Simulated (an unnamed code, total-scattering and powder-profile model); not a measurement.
**Local structure from G(r)**

The sample is crystalline GaCu2SnSe4. Simulated PDF in the usual small-box form: Gaussian pair peaks weighted by bi bj/⟨b⟩² (atomic numbers for X-rays), the baseline −4πρ₀r, resolution damping and a Fourier cut at Qmax. Settings: X-ray weights (bi = Z), Uiso Sn 0.0094, Se 0.0115, Ga 0.0104, Cu 0.0112 Å², Qmax 22 Å⁻¹, Qdamp 0.045 Å⁻¹, Qbroad 0.02 Å⁻¹, δ₂ 0 Å², r up to 22.0 Å, spherical particle of diameter 20 Å.

```text
 0.90  -0.45   1.00  -0.49   1.10  -0.54   1.20  -0.58
 1.30  -0.63   1.40  -0.67   1.50  -0.71   1.60  -0.75
 1.70  -0.79   1.80  -0.83   1.90  -0.86   2.00  -0.84
 2.10  -0.65   2.20  -0.09   2.30   0.75   2.40   1.29
 2.50   1.14   2.60   0.69   2.70   0.34   2.80  -0.06
 2.90  -0.61   3.00  -1.03   3.10  -1.21   3.20  -1.27
 3.30  -1.27   3.40  -1.20   3.50  -1.11   3.60  -0.98
 3.70  -0.64   3.80   0.24   3.90   1.69   4.00   2.76
 4.10   2.41   4.20   1.03   4.30   0.06   4.40   0.15
 4.50   0.77   4.60   1.25   4.70   1.39   4.80   1.24
 4.90   0.73   5.00  -0.13   5.10  -0.97   5.20  -1.46
 5.30  -1.61   5.40  -1.54   5.50  -1.20   5.60  -0.61
 5.70  -0.15   5.80  -0.14   5.90  -0.35   6.00  -0.28
 6.10   0.08   6.20   0.25   6.30   0.02   6.40  -0.40
 6.50  -0.71   6.60  -0.88   6.70  -0.87   6.80  -0.34
 6.90   0.85   7.00   1.95   7.10   2.06   7.20   1.31
 7.30   0.54   7.40   0.17   7.50   0.10   7.60  -0.09
 7.70  -0.51   7.80  -0.85   7.90  -0.79   8.00  -0.37
 8.10   0.05   8.20   0.25   8.30   0.28   8.40   0.35
 8.50   0.45   8.60   0.39   8.70   0.07   8.80  -0.21
 8.90  -0.16   9.00   0.09   9.10   0.22   9.20   0.14
 9.30  -0.05   9.40  -0.33   9.50  -0.65   9.60  -0.89
 9.70  -0.97   9.80  -0.86   9.90  -0.60  10.00  -0.34
10.10  -0.19  10.20  -0.13  10.30  -0.08  10.40   0.04
10.50   0.40  10.60   1.11  10.70   1.72  10.80   1.67
10.90   1.12  11.00   0.60  11.10   0.24  11.20  -0.14
11.30  -0.46  11.40  -0.63  11.50  -0.68  11.60  -0.68
11.70  -0.64  11.80  -0.58
```
(pairs of r in Å and G in Å⁻²)

Q: Which pairs make the first peaks, at what distances and how many?

| maximum (Å) | G (Å⁻²) | heaviest pairs near it |
| --- | --- | --- |
| 2.42 | 1.3 | Se–Ga 2.450 Å, 1 per Se on average; Se–Cu 2.374 to 2.408 Å, 2 per Se on average |
| 4.03 | 2.8 | Se–Se 3.944 to 4.111 Å, 6 per Se on average; Sn–Ga 4.063 Å, 4 per Sn on average; Sn–Cu 4.035 to 4.063 Å, 8 per Sn on average |

Weights bi bj/⟨b⟩² an atom pair: Sn–Sn 2.12, Sn–Se 1.44, Sn–Ga 1.31, Sn–Cu 1.23, Se–Se 0.98, Se–Ga 0.89, Se–Cu 0.83, Ga–Ga 0.81, Ga–Cu 0.76, Cu–Cu 0.71.

Further pairs under 3.3 Å, not among the heaviest above: Sn–Se 2.733 Å, 4 per Sn.

Some elements scatter nearly alike (Se and Ga; Se and Cu; Ga and Cu), so their split among the neighbours comes from the model, not from G(r).

Below the shortest distance G follows −4πρ₀r with ρ₀ = 0.0425 Å⁻³, a slope of -0.534 Å⁻³, scaled by the particle's shape factor. The cut at Qmax adds ripples of period 2π/Qmax = 0.29 Å.

The structure:

Space group I-4 (no. 82), a = 5.7064 Å, c = 11.5684 Å.

| site | atom | x | y | z |
| --- | --- | --- | --- | --- |
| 2b | Sn | 1/2 | 1/2 | 0 |
| 8g | Se | 0.7750 | 0.2187 | 0.1348 |
| 2c | Ga | 0 | 1/2 | 1/4 |
| 2a | Cu | 0 | 0 | 0 |
| 2d | Cu | 1/2 | 0 | 1/4 |

The structure is made up (other elements in a known structure type) and was relaxed with DFT (PBEsol) in that symmetry; it need not be stable.

Measured cost: 3.3 min on 4 threads of Intel Xeon Platinum 8488C (Sapphire Rapids), shared host (unnamed code, cell relaxation, PBEsol, spin-polarised, GaCu2SnSe4, 8 atoms, k-mesh 7×7×7, cutoff 420 eV).

[Logs are printed without paths, hosts, clocks, repeated set-up lines and the standing remarks that a program may print on its own settings, such as how far it seeks lower states.]

[A formula made up here can match a known compound.]
